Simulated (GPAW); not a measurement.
# The basis that the transmission of a carbon nanotube (4, 4); Cl on top of one C, which is raised by 0.35 Å needs, part 2 of 3

Aim: T(E), conductance and thermopower of a carbon nanotube (4, 4); Cl on top of one C, which is raised by 0.35 Å, and what cheaper settings cost in accuracy.

GPAW 26.7.0; GPAW LCAO, PAW setups; Landauer transmission from Green's functions with principal layers (ASE), zero bias.

So far, conductance (G₀): step 2 (GPAW, szp) 1.37.

## Step 3: GPAW, sz, basis sz(dzp)

The minimal basis is the cheapest rung: no second zeta and no polarisation.

run.py reads:

```python
import json
import numpy as np
from ase import Atoms
from ase.transport.calculators import TransportCalculator
from gpaw import GPAW, FermiDirac
from gpaw.lcao.tools import get_lcao_hamiltonian
from scipy.linalg import eigh

# The junction with lead layers at both ends, along the third cell vector
device = Atoms(
    ['C', 'C', 'C', 'C', 'C', 'C', 'C', 'C', 'C', 'C', 'C', 'C', 'C', 'C', 'C', 'C', 'C', 'C', 'C', 'C', 'C', 'C', 'C', 'C', 'C', 'C', 'C', 'C', 'C', 'C', 'C', 'C', 'C', 'C', 'C', 'C', 'C', 'C', 'C', 'C', 'C', 'C', 'C', 'C', 'C', 'C', 'C', 'C', 'C', 'C', 'C', 'C', 'C', 'C', 'C', 'C', 'C', 'C', 'C', 'C', 'C', 'C', 'C', 'C', 'C', 'C', 'C', 'C', 'C', 'C', 'C', 'C', 'C', 'C', 'C', 'C', 'C', 'C', 'C', 'C', 'C', 'C', 'C', 'C', 'C', 'C', 'C', 'C', 'C', 'C', 'C', 'C', 'C', 'Cl', 'C', 'C', 'C', 'C', 'C', 'C', 'C', 'C', 'C', 'C', 'C', 'C', 'C', 'C', 'C', 'C', 'C', 'C', 'C', 'C', 'C', 'C', 'C', 'C', 'C', 'C', 'C', 'C', 'C', 'C', 'C', 'C', 'C', 'C', 'C', 'C', 'C', 'C', 'C', 'C', 'C', 'C', 'C', 'C', 'C', 'C', 'C', 'C', 'C', 'C', 'C', 'C', 'C', 'C', 'C', 'C', 'C', 'C', 'C', 'C', 'C', 'C', 'C', 'C', 'C', 'C', 'C', 'C', 'C', 'C', 'C', 'C', 'C', 'C', 'C', 'C', 'C', 'C', 'C', 'C', 'C', 'C', 'C', 'C', 'C', 'C', 'C', 'C', 'C', 'C', 'C', 'C', 'C', 'C', 'C', 'C', 'C', 'C', 'C'],
    positions=[
        [4.00000, 6.71200, 0.61488],
        [4.36334, 5.35600, 0.61488],
        [5.35600, 9.06066, 0.61488],
        [6.71200, 9.42400, 0.61488],
        [6.71200, 4.00000, 0.61488],
        [8.06800, 4.36334, 0.61488],
        [9.06066, 8.06800, 0.61488],
        [9.42400, 6.71200, 0.61488],
        [4.09241, 7.41392, 1.84463],
        [4.79433, 8.62967, 1.84463],
        [4.79433, 4.79433, 1.84463],
        [6.01008, 4.09241, 1.84463],
        [7.41392, 9.33159, 1.84463],
        [8.62967, 8.62967, 1.84463],
        [8.62967, 4.79433, 1.84463],
        [9.33159, 6.01008, 1.84463],
        [4.00000, 6.71200, 3.07439],
        [4.36334, 5.35600, 3.07439],
        [5.35600, 9.06066, 3.07439],
        [6.71200, 9.42400, 3.07439],
        [6.71200, 4.00000, 3.07439],
        [8.06800, 4.36334, 3.07439],
        [9.06066, 8.06800, 3.07439],
        [9.42400, 6.71200, 3.07439],
        [4.09241, 7.41392, 4.30415],
        [4.79433, 8.62967, 4.30415],
        [4.79433, 4.79433, 4.30415],
        [6.01008, 4.09241, 4.30415],
        [7.41392, 9.33159, 4.30415],
        [8.62967, 8.62967, 4.30415],
[... 157 atom lines left out ...]
        [4.79433, 4.79433, 28.89927],
        [6.01008, 4.09241, 28.89927],
        [7.41392, 9.33159, 28.89927],
        [8.62967, 8.62967, 28.89927],
        [8.62967, 4.79433, 28.89927],
        [9.33159, 6.01008, 28.89927]],
    cell=[[13.424, 0.0, 0.0], [0.0, 13.424, 0.0], [0.0, 0.0, 29.51415]],
    pbc=True,
    magmoms=[0.0, 0.0, 0.0, 0.0, 0.0, 0.0, 0.0, 0.0, 0.0, 0.0, 0.0, 0.0, 0.0, 0.0, 0.0, 0.0, 0.0, 0.0, 0.0, 0.0, 0.0, 0.0, 0.0, 0.0, 0.0, 0.0, 0.0, 0.0, 0.0, 0.0, 0.0, 0.0, 0.0, 0.0, 0.0, 0.0, 0.0, 0.0, 0.0, 0.0, 0.0, 0.0, 0.0, 0.0, 0.0, 0.0, 0.0, 0.0, 0.0, 0.0, 0.0, 0.0, 0.0, 0.0, 0.0, 0.0, 0.0, 0.0, 0.0, 0.0, 0.0, 0.0, 0.0, 0.0, 0.0, 0.0, 0.0, 0.0, 0.0, 0.0, 0.0, 0.0, 0.0, 0.0, 0.0, 0.0, 0.0, 0.0, 0.0, 0.0, 0.0, 0.0, 0.0, 0.0, 0.0, 0.0, 0.5, 0.0, 0.0, 0.0, 0.0, 0.0, 0.0, 0.0, 0.0, 0.0, 0.0, 0.0, 0.0, 0.0, 0.5, 0.0, 0.0, 0.0, 0.0, 0.0, 0.0, 0.0, 0.0, 0.0, 0.0, 0.0, 0.5, 0.0, 0.0, 0.0, 0.0, 0.0, 0.0, 0.0, 0.0, 0.0, 0.0, 0.0, 0.0, 0.0, 0.0, 0.0, 0.0, 0.0, 0.0, 0.0, 0.0, 0.0, 0.0, 0.0, 0.0, 0.0, 0.0, 0.0, 0.0, 0.0, 0.0, 0.0, 0.0, 0.0, 0.0, 0.0, 0.0, 0.0, 0.0, 0.0, 0.0, 0.0, 0.0, 0.0, 0.0, 0.0, 0.0, 0.0, 0.0, 0.0, 0.0, 0.0, 0.0, 0.0, 0.0, 0.0, 0.0, 0.0, 0.0, 0.0, 0.0, 0.0, 0.0, 0.0, 0.0, 0.0, 0.0, 0.0, 0.0, 0.0, 0.0, 0.0, 0.0, 0.0, 0.0, 0.0, 0.0, 0.0, 0.0, 0.0, 0.0])

# One principal layer of the lead: the first 48 atoms of the device
lead = Atoms(
    ['C', 'C', 'C', 'C', 'C', 'C', 'C', 'C', 'C', 'C', 'C', 'C', 'C', 'C', 'C', 'C', 'C', 'C', 'C', 'C', 'C', 'C', 'C', 'C', 'C', 'C', 'C', 'C', 'C', 'C', 'C', 'C', 'C', 'C', 'C', 'C', 'C', 'C', 'C', 'C', 'C', 'C', 'C', 'C', 'C', 'C', 'C', 'C'],
    positions=[
        [4.00000, 6.71200, 0.61488],
        [4.36334, 5.35600, 0.61488],
        [5.35600, 9.06066, 0.61488],
        [6.71200, 9.42400, 0.61488],
        [6.71200, 4.00000, 0.61488],
        [8.06800, 4.36334, 0.61488],
        [9.06066, 8.06800, 0.61488],
        [9.42400, 6.71200, 0.61488],
        [4.09241, 7.41392, 1.84463],
        [4.79433, 8.62967, 1.84463],
        [4.79433, 4.79433, 1.84463],
        [6.01008, 4.09241, 1.84463],
        [7.41392, 9.33159, 1.84463],
        [8.62967, 8.62967, 1.84463],
        [8.62967, 4.79433, 1.84463],
        [9.33159, 6.01008, 1.84463],
        [4.00000, 6.71200, 3.07439],
        [4.36334, 5.35600, 3.07439],
        [5.35600, 9.06066, 3.07439],
        [6.71200, 9.42400, 3.07439],
        [6.71200, 4.00000, 3.07439],
        [8.06800, 4.36334, 3.07439],
        [9.06066, 8.06800, 3.07439],
        [9.42400, 6.71200, 3.07439],
        [4.09241, 7.41392, 4.30415],
        [4.79433, 8.62967, 4.30415],
        [4.79433, 4.79433, 4.30415],
        [6.01008, 4.09241, 4.30415],
        [7.41392, 9.33159, 4.30415],
        [8.62967, 8.62967, 4.30415],
        [8.62967, 4.79433, 4.30415],
        [9.33159, 6.01008, 4.30415],
        [4.00000, 6.71200, 5.53390],
        [4.36334, 5.35600, 5.53390],
        [5.35600, 9.06066, 5.53390],
        [6.71200, 9.42400, 5.53390],
        [6.71200, 4.00000, 5.53390],
        [8.06800, 4.36334, 5.53390],
        [9.06066, 8.06800, 5.53390],
        [9.42400, 6.71200, 5.53390],
        [4.09241, 7.41392, 6.76366],
        [4.79433, 8.62967, 6.76366],
        [4.79433, 4.79433, 6.76366],
        [6.01008, 4.09241, 6.76366],
        [7.41392, 9.33159, 6.76366],
        [8.62967, 8.62967, 6.76366],
        [8.62967, 4.79433, 6.76366],
        [9.33159, 6.01008, 6.76366]],
    cell=[[13.424, 0.0, 0.0], [0.0, 13.424, 0.0], [0.0, 0.0, 7.37854]],
    pbc=True,
    magmoms=[0.0, 0.0, 0.0, 0.0, 0.0, 0.0, 0.0, 0.0, 0.0, 0.0, 0.0, 0.0, 0.0, 0.0, 0.0, 0.0, 0.0, 0.0, 0.0, 0.0, 0.0, 0.0, 0.0, 0.0, 0.0, 0.0, 0.0, 0.0, 0.0, 0.0, 0.0, 0.0, 0.0, 0.0, 0.0, 0.0, 0.0, 0.0, 0.0, 0.0, 0.0, 0.0, 0.0, 0.0, 0.0, 0.0, 0.0, 0.0])

settings = dict(mode='lcao', basis='sz(dzp)', xc='PBE', h=0.2,
                occupations=FermiDirac(0.1), maxiter=250,
                mixer=dict(beta=0.05, nmaxold=8, weight=100.0),
                convergence=dict(density=0.0001))
energies = np.arange(-2, 2 + 1e-9, 0.05)
eta = 0.0001
n1, n2 = 1, 1
# k and -k transmit alike, so half of the mesh across the current serves
mesh = [(i, j) for i in range(n1) for j in range(n2) if (i, j) <= (-i % n1, -j % n2)]
weights = np.array([1 if (i, j) == (-i % n1, -j % n2) else 2 for i, j in mesh]) / (n1 * n2)


def ground_state(atoms, size, txt):
    atoms.calc = GPAW(kpts={'size': size, 'gamma': True}, symmetry={'tolerance': 1e-3}, txt=txt, **settings)
    atoms.get_potential_energy()
    return atoms.calc.get_fermi_level()


def blocks(atoms, fermi, points, nz, cells):
    """H - E_F S and S between cell 0 and the cells above it, at each point across the current."""
    kz = np.arange(nz) / nz
    calc = atoms.calc.fixed_density(kpts=[(*k, z) for k in points for z in kz], symmetry='off', txt=None)
    H, S = get_lcao_hamiltonian(calc)
    H = (H - fermi * S).reshape(len(H), len(points), nz, *S.shape[1:])
    S = S.reshape(H.shape[1:])
    phases = [np.exp(-2j * np.pi * kz * R) / nz for R in cells]
    return [(np.einsum('skzij,z->ksij', H, p), np.einsum('kzij,z->kij', S, p)) for p in phases]


def pair(a, b):
    return np.block([[a, b], [b.T.conj(), a]])


def count_channels(h, s, cells, nk=240):
    """Half the number of times that the lead's bands cross each energy, unfolded to its shortest repeat."""
    b = len(h) // cells
    bands = []
    for k in (np.arange(nk + 1) + 0.5) / nk:
        hk, sk = h[:b, :b].copy(), s[:b, :b].copy()
        for R in range(1, cells):
            phase, block = np.exp(2j * np.pi * k * R), slice(R * b, (R + 1) * b)
            hk += h[:b, block] * phase + (h[:b, block] * phase).T.conj()
            sk += s[:b, block] * phase + (s[:b, block] * phase).T.conj()
        w, u = eigh(sk)
        x = u[:, w > 1e-5] / w[w > 1e-5]**0.5  # drop near-dependent combinations
        bands.append(np.r_[eigh(x.T.conj() @ hk @ x, eigvals_only=True), [1e9] * (w <= 1e-5).sum()])
    below = np.array(bands)[:, :, None] < energies
    return (below[1:] != below[:-1]).sum((0, 1)) / 2


fermi_lead = ground_state(lead, (1, 1, 15), 'lead.txt')
fermi_device = ground_state(device, (1, 1, 3), 'device.txt')
T, channels, eigen, tail, misfit, shifts = [], [], [], 0.0, 0.0, []
for first in range(0, len(mesh), 1):
    points = [(i / n1, j / n2) for i, j in mesh[first:first + 1]]
    (H0k, S0k), (H1k, S1k), (H2k, _) = blocks(lead, fermi_lead, points, 5, range(3))
    [(Hk, Sk)] = blocks(device, fermi_device, points, 2, [0])
    tail = max(tail, abs(H2k).max())
    for H0, S0, H1, S1, H, S in zip(H0k, S0k, H1k, S1k, Hk, Sk):
        n = len(S0)
        # Shift the lead onto the potential of the device's first layer
        shift = ((H[:, 0, 0] - H0[:, 0, 0]) / S0[0, 0]).real.mean()
        shifts.append(shift)
        misfit = max(misfit, abs(H[:, :n, :n] - H0 - shift * S0).max())
        Tk, Ck, Ek = [], [], []
        for s in range(len(H)):
            t = s % len(H0)  # a lead without moments serves both spins
            h1, s1 = pair(H0[t] + shift * S0, H1[t] + shift * S1), pair(S0, S1)
            leads = dict(h1=h1, s1=s1, energies=energies, eta=eta, eta1=eta, eta2=eta)
            calc = TransportCalculator(h=H[s], s=S, eigenchannels=3, **leads)
            Tk.append(calc.get_transmission())
            Ek.append(np.sort(calc.eigenchannels_ne, axis=0)[::-1])
            Ck.append(count_channels(h1, s1, 6))
        T.append(Tk)
        channels.append(Ck)
        eigen.append(Ek)
T, channels = np.array(T), np.array(channels)
mean, open_channels = np.einsum('kse,k->se', T, weights), np.einsum('kse,k->se', channels, weights)

print(f'basis functions: device {len(S)}, principal layer {n}')
print(f'Fermi level: lead {fermi_lead:.4f} eV, device {fermi_device:.4f} eV; lead shifted by {np.mean(shifts):.4f} eV')
print(f'largest coupling past the next layer {tail:.2e} eV, largest misfit of the first layer {misfit:.3f} eV')
print('  E-E_F (eV)   ' + 'T up        T down      channels up  channels down')
for e, t, c in zip(energies, mean.T, open_channels.T):
    print(f'{e:10.3f}  ', *[f'{x:11.4e}' for x in t], *[f'{x:9.4f}' for x in c])

kT = 8.617333e-5 * 200
fine = np.linspace(energies[0], energies[-1], 4001)
both = np.exp(np.interp(fine, energies, np.log(np.maximum(mean.sum(0) * 2 / len(mean), 1e-30))))
fermi = lambda mu: 1 / (1 + np.exp(np.clip((fine - mu) / kT, -200, 200)))
slope = fermi(0) * (1 - fermi(0)) / kT
G = np.trapezoid(both * slope, fine) / 2
seebeck = -np.trapezoid(both * slope * fine, fine) / (2 * G * 200) * 1e6
print(f'conductance at 200 K: {G:.5g} G0 a cell; thermopower {seebeck:.4g} uV/K')
bias = [0.1, 0.2, 0.5, 1.0, 1.5, 2.0]
current = [38.74 * np.trapezoid(both * (fermi(V / 2) - fermi(-V / 2)), fine) for V in bias]
for V, I in zip(bias, current):
    print(f'current from the zero-bias T(E) at {V} V: {I:.5g} uA')
zero = abs(energies).argmin()
json.dump(dict(energies=energies.tolist(), T=mean.tolist(), channels=open_channels.tolist(), G=G, seebeck=seebeck,
               bias=bias, current=current, tail=tail, misfit=misfit, shift=np.mean(shifts), n_device=len(S), n_lead=n,
               fermi=[fermi_lead, fermi_device], energy=device.get_potential_energy(),
               moments=device.get_magnetic_moments().tolist(), mesh=mesh, weights=weights.tolist(),
               T_k=T[:, :, zero].tolist(), eigen=np.array(eigen[0]).tolist()), open('result.json', 'w'))
```

On the command line:

```bash
OMP_NUM_THREADS=1 OPENBLAS_NUM_THREADS=1 python run.py
```

The log of the run:

```text
basis functions: device 772, principal layer 192
Fermi level: lead -3.4172 eV, device -3.3887 eV; lead shifted by 0.0010 eV
largest coupling past the next layer 4.71e-15 eV, largest misfit of the first layer 0.022 eV
  E-E_F (eV)   T up        T down      [channel counts left out]
    -2.000    3.9580e+00  3.9579e+00
    -1.950    3.9340e+00  3.9340e+00
    -1.900    3.8896e+00  3.8895e+00
    -1.850    3.7496e+00  3.7493e+00
    -1.800    2.5669e+00  2.5649e+00
    -1.750    1.1372e+00  1.1386e+00
    -1.700    1.7783e+00  1.7791e+00
    -1.650    1.8013e+00  1.7999e+00
    -1.600    1.7636e+00  1.7618e+00
    -1.550    1.7387e+00  1.7370e+00
    -1.500    1.7218e+00  1.7202e+00
    -1.450    1.7086e+00  1.7072e+00
    -1.400    1.6971e+00  1.6958e+00
    -1.350    1.6865e+00  1.6852e+00
    -1.300    1.6763e+00  1.6751e+00
    -1.250    1.6663e+00  1.6652e+00
[...]
1.650    6.5870e+00  6.5887e+00
     1.700    6.3001e+00  6.3005e+00
     1.750    6.3575e+00  6.3617e+00
     1.800    6.3166e+00  6.3162e+00
     1.850    5.9908e+00  5.9907e+00
     1.900    5.9009e+00  5.9015e+00
     1.950    5.8833e+00  5.8842e+00
     2.000    5.8858e+00  5.8867e+00
conductance at 200 K: 1.2484 G0 a cell; thermopower -4.702 uV/K
current from the zero-bias T(E) at 0.1 V: 9.6711 uA
current from the zero-bias T(E) at 0.2 V: 19.347 uA
current from the zero-bias T(E) at 0.5 V: 48.63 uA
current from the zero-bias T(E) at 1.0 V: 99.631 uA
current from the zero-bias T(E) at 1.5 V: 153.51 uA
current from the zero-bias T(E) at 2.0 V: 217.67 uA
```

It took 11 min on 1 thread of Arm Neoverse V1, shared host; peak memory 2.8 GiB.

This step gave:

```
conductance                                    : 1.248 G₀
thermopower                                    : -4.702 μV/K
largest coupling past the next principal layer : 4.71e-15 eV
largest misfit of the first principal layer    : 0.02220 eV
shift that aligns the lead                     : 9.88e-4 eV
basis functions of the junction                : 772
basis functions of a principal layer           : 192
transmission at the Fermi level, spin up       : 1.249
transmission at the Fermi level, spin down     : 1.251
```

Each spin. Table of transmission, zone mean by energy, zero at the Fermi level:

| energy (eV) | T, spin up | T, spin down |
| --- | --- | --- |
| -2.00 | 3.96 | 3.96 |
| -1.85 | 3.75 | 3.75 |
| -1.70 | 1.78 | 1.78 |
| -1.65 | 1.80 | 1.80 |
| -1.60 | 1.76 | 1.76 |
| -1.45 | 1.71 | 1.71 |
| -1.30 | 1.68 | 1.68 |
| -1.15 | 1.65 | 1.65 |
| -1.05 | 1.64 | 1.63 |
| -0.90 | 1.66 | 1.65 |
| -0.75 | 1.04 | 1.04 |
| -0.60 | 1.02 | 1.02 |
| -0.50 | 1.01 | 1.01 |
| -0.35 | 0.991 | 0.992 |
| -0.20 | 1.04 | 1.04 |
| -0.05 | 1.19 | 1.19 |
| 0.00 | 1.25 | 1.25 |
| 0.05 | 1.31 | 1.31 |
| 0.20 | 1.48 | 1.48 |
| 0.35 | 1.62 | 1.62 |
| 0.50 | 1.72 | 1.72 |
| 0.60 | 1.77 | 1.77 |
| 0.75 | 1.82 | 1.82 |
| 0.90 | 1.86 | 1.86 |
| 1.05 | 1.89 | 1.89 |
| 1.15 | 1.91 | 1.91 |
| 1.30 | 1.93 | 1.93 |
| 1.45 | 5.97 | 5.97 |
| 1.60 | 6.54 | 6.54 |
| 1.65 | 6.59 | 6.59 |
| 1.70 | 6.30 | 6.30 |
| 1.85 | 5.99 | 5.99 |
| 2.00 | 5.89 | 5.89 |

Not self-consistent under bias; the bias window is split evenly. Current through one cell, from the zero-bias transmission against bias:

| bias (V) | current through one cell, from the zero-bias transmission (μA) |
| --- | --- |
| 0.100 | 9.67 |
| 0.200 | 19.3 |
| 0.500 | 48.6 |
| 1.000 | 99.6 |
| 1.500 | 154 |
| 2.000 | 218 |

The transmission of the three most open eigenchannels by energy, zero at the Fermi level:

| energy (eV) | channel 1 up | channel 2 up | channel 3 up | channel 1 down | channel 2 down | channel 3 down |
| --- | --- | --- | --- | --- | --- | --- |
| -2.0000 | 0.999 | 0.992 | 0.985 | 0.999 | 0.992 | 0.985 |
| -1.7500 | 0.985 | 0.152 | 1.5e-7 | 0.985 | 0.153 | 1.5e-7 |
| -1.5000 | 0.994 | 0.728 | 5.0e-12 | 0.994 | 0.726 | 5.0e-12 |
| -1.2500 | 0.998 | 0.668 | 0 | 0.998 | 0.667 | 0 |
| -1.0000 | 0.998 | 0.637 | 0 | 0.998 | 0.635 | 0 |
| -0.7500 | 0.871 | 0.173 | 0 | 0.872 | 0.173 | 0 |
| -0.5000 | 0.987 | 0.0274 | 0 | 0.987 | 0.0266 | 0 |
| -0.2500 | 0.993 | 0.0214 | 0 | 0.993 | 0.0222 | 0 |
| 0.0000 | 0.995 | 0.254 | 0 | 0.995 | 0.256 | 0 |
| 0.2500 | 0.996 | 0.536 | 0 | 0.996 | 0.536 | 0 |
| 0.5000 | 0.996 | 0.721 | 0 | 0.996 | 0.721 | 0 |
| 0.7500 | 0.997 | 0.825 | 0 | 0.997 | 0.825 | 0 |
| 1.0000 | 0.998 | 0.885 | 1.5e-12 | 0.998 | 0.885 | 1.5e-12 |
| 1.2500 | 0.998 | 0.923 | 3.8e-10 | 0.998 | 0.924 | 3.8e-10 |
| 1.5000 | 0.998 | 0.994 | 0.986 | 0.998 | 0.994 | 0.986 |
| 1.7500 | 0.998 | 0.997 | 0.996 | 0.998 | 0.997 | 0.996 |
| 2.0000 | 0.998 | 0.998 | 0.998 | 0.998 | 0.998 | 0.998 |

At the Fermi level the transmission is 1.25 (T, spin up) and 1.25 (T, spin down). The current reaches 218 μA at 2 V, close to what the ratio of current to bias at 0.1 V would give.

## Step 4: RPBE in the szp basis: xc = "RPBE"

Back in the szp basis, the functional changes from PBE to RPBE, to set the spread between functionals beside that between bases.

run.py: that of step 3 with these lines changed.

```diff
@@ -109,3 +109,3 @@
 
-settings = dict(mode='lcao', basis='sz(dzp)', xc='PBE', h=0.2,
+settings = dict(mode='lcao', basis='szp(dzp)', xc='RPBE', h=0.2,
                 occupations=FermiDirac(0.1), maxiter=250,
```

The log of the run:

```text
basis functions: device 1737, principal layer 432
Fermi level: lead -2.4545 eV, device -2.4563 eV; lead shifted by 0.0084 eV
largest coupling past the next layer 6.01e-15 eV, largest misfit of the first layer 0.032 eV
  E-E_F (eV)   T up        T down      [channel counts left out]
    -2.000    3.9778e+00  3.9777e+00
    -1.950    3.9484e+00  3.9483e+00
    -1.900    3.9091e+00  3.9091e+00
[...]
1.950    5.9118e+00  5.9125e+00
     2.000    5.9281e+00  5.9288e+00
conductance at 200 K: 1.3753 G0 a cell; thermopower -4.549 uV/K
current from the zero-bias T(E) at 0.1 V: 10.654 uA
current from the zero-bias T(E) at 0.2 V: 21.292 uA
current from the zero-bias T(E) at 0.5 V: 53.033 uA
current from the zero-bias T(E) at 1.0 V: 106.27 uA
current from the zero-bias T(E) at 1.5 V: 162.63 uA
current from the zero-bias T(E) at 2.0 V: 225.77 uA
```

Elapsed: 78 min, on 1 thread; peak memory 4.3 GiB.

Numbers from this step:

```yaml
conductance: 1.375 G₀
thermopower: -4.549 μV/K
largest_coupling_past_the_next_principal_layer: 6.01e-15 eV
largest_misfit_of_the_first_principal_layer: 0.03173 eV
shift_that_aligns_the_lead: 0.008437 eV
basis_functions_of_the_junction: 1737
basis_functions_of_a_principal_layer: 432
transmission_at_the_fermi_level_spin_up: 1.375
transmission_at_the_fermi_level_spin_down: 1.377
```

The conductance, 1.38 G₀, lies 0.3 % above that of the szp run.

## Step 5: The ladder

Times are for 1 thread of Arm Neoverse V1, shared host. The runs compared:

| no. | run | conductance (G₀) | time | memory (GiB) |
| --- | --- | --- | --- | --- |
| 1 | szp | 1.371 | 77 min | 4.3 |
| 2 | sz | 1.248 | 11 min | 2.8 |
| 3 | szp RPBE | 1.375 | 78 min | 4.3 |

[end of part 2 of 3]

[Logs are printed without paths, hosts, clocks, repeated set-up lines and the standing remarks that a program may print on its own settings, such as how far it seeks lower states.]

[Hosts, paths, dates, database ids (printed as entryN), source tags and the programs' standing remarks are cut or masked in the printed files.]
